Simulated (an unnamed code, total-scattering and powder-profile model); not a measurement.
## Local structure from G(r)

The sample is crystalline MoS. Simulated PDF in the usual small-box form: Gaussian pair peaks weighted by bi bj/⟨b⟩² (atomic numbers for X-rays), the baseline −4πρ₀r, resolution damping and a Fourier cut at Qmax. Settings: neutron weights, Uiso Mo 0.0049, S 0.008 Å², Qmax 35 Å⁻¹, Qdamp 0.01 Å⁻¹, Qbroad 0.017 Å⁻¹, δ₂ 2 Å², r up to 15.0 Å.

```text
 0.90  -0.76   1.00  -0.84   1.10  -0.93   1.20  -1.01
 1.30  -1.09   1.40  -1.17   1.50  -1.26   1.60  -1.34
 1.70  -1.43   1.80  -1.51   1.90  -1.60   2.00  -1.68
 2.10  -1.76   2.20  -1.83   2.30  -1.46   2.40   1.12
 2.50   5.38   2.60   4.98   2.70   2.76   2.80   0.68
 2.90  -1.34   3.00  -0.16   3.10   1.05   3.20  -0.74
 3.30  -2.00   3.40  -2.12   3.50  -2.18   3.60  -1.15
 3.70   1.87   3.80   2.32   3.90   2.35   4.00   4.32
 4.10   1.74   4.20  -2.04   4.30  -3.29   4.40  -3.60
 4.50  -3.65   4.60  -3.27   4.70  -2.24   4.80  -0.31
 4.90   2.37   5.00   4.43   5.10   3.90   5.20   0.31
 5.30  -2.17   5.40  -2.33   5.50  -0.69   5.60   2.79
 5.70   5.22   5.80   4.10   5.90   0.58   6.00  -1.60
 6.10  -1.41   6.20  -0.82   6.30  -0.91   6.40  -0.63
 6.50  -1.09   6.60  -1.66   6.70  -1.49   6.80  -1.17
 6.90  -1.34   7.00  -1.41   7.10  -1.34   7.20  -0.61
 7.30   1.30   7.40   1.12   7.50  -0.29   7.60   0.33
 7.70   1.02   7.80   1.01   7.90   1.58   8.00   2.28
 8.10   1.15   8.20  -0.86   8.30  -0.04   8.40   2.32
 8.50   3.27   8.60   1.73   8.70  -0.81   8.80  -2.31
 8.90  -2.23   9.00  -1.95   9.10  -2.57   9.20  -1.61
 9.30   0.82   9.40   0.64   9.50  -1.16   9.60  -1.25
 9.70  -1.52   9.80  -2.97   9.90  -3.88  10.00  -1.60
10.10   3.51  10.20   5.27  10.30   3.51  10.40   3.87
10.50   4.69  10.60   1.62  10.70  -0.35  10.80   0.85
10.90   0.43  11.00  -1.77  11.10  -2.63  11.20  -2.20
11.30  -0.90  11.40  -0.52  11.50  -2.49  11.60  -3.90
11.70  -4.17  11.80  -3.68
```
(pairs of r in Å and G in Å⁻²)

**Question.** Assign the peaks at low r and give the coordination.

| maximum (Å) | G (Å⁻²) | heaviest pairs near it |
| --- | --- | --- |
| 2.54 | 5.9 | Mo–S 2.513 to 2.584 Å, 6 per Mo on average |
| 3.09 | 1.1 | Mo–Mo 3.086 Å, 2 per Mo on average; S–S 3.086 to 3.129 Å, 4 per S on average |
| 3.76 | 2.6 | Mo–Mo 3.739 Å, 4 per Mo on average; Mo–S 3.776 Å, 1 per Mo on average |
| 4.00 | 4.3 | Mo–Mo 4.025 Å, 4 per Mo on average; Mo–S 3.982 Å, 4 per Mo on average |

Weights bi bj/⟨b⟩² an atom pair: Mo–Mo 1.97, Mo–S 0.84, S–S 0.35.

Further pairs under 3.3 Å, not among the heaviest above: Mo–Mo 2.744 Å, 2 per Mo.

Below the shortest distance G follows −4πρ₀r with ρ₀ = 0.0669 Å⁻³, a slope of -0.840 Å⁻³. The cut at Qmax adds ripples of period 2π/Qmax = 0.18 Å.

The structure:

Space group Pnma (no. 62), a = 9.6242 Å, b = 3.0861 Å, c = 4.0281 Å.

```
site  atom       x    y       z
  4c    Mo  0.8927  3/4  0.8832
  4c     S  0.1308  3/4  0.6283
```

A made-up structure: cell and coordinates come from a PBE relaxation of a made-up starting structure.

The run (unnamed code, cell relaxation, PBE, MoS, 8 atoms, k-mesh 3×7×7, cutoff 420 eV) took 51 s on 4 threads of Arm Neoverse V1, shared host.

[Logs are printed without paths, hosts, clocks, repeated set-up lines and the standing remarks that a program may print on its own settings, such as how far it seeks lower states.]

[A formula made up here can match a known compound.]
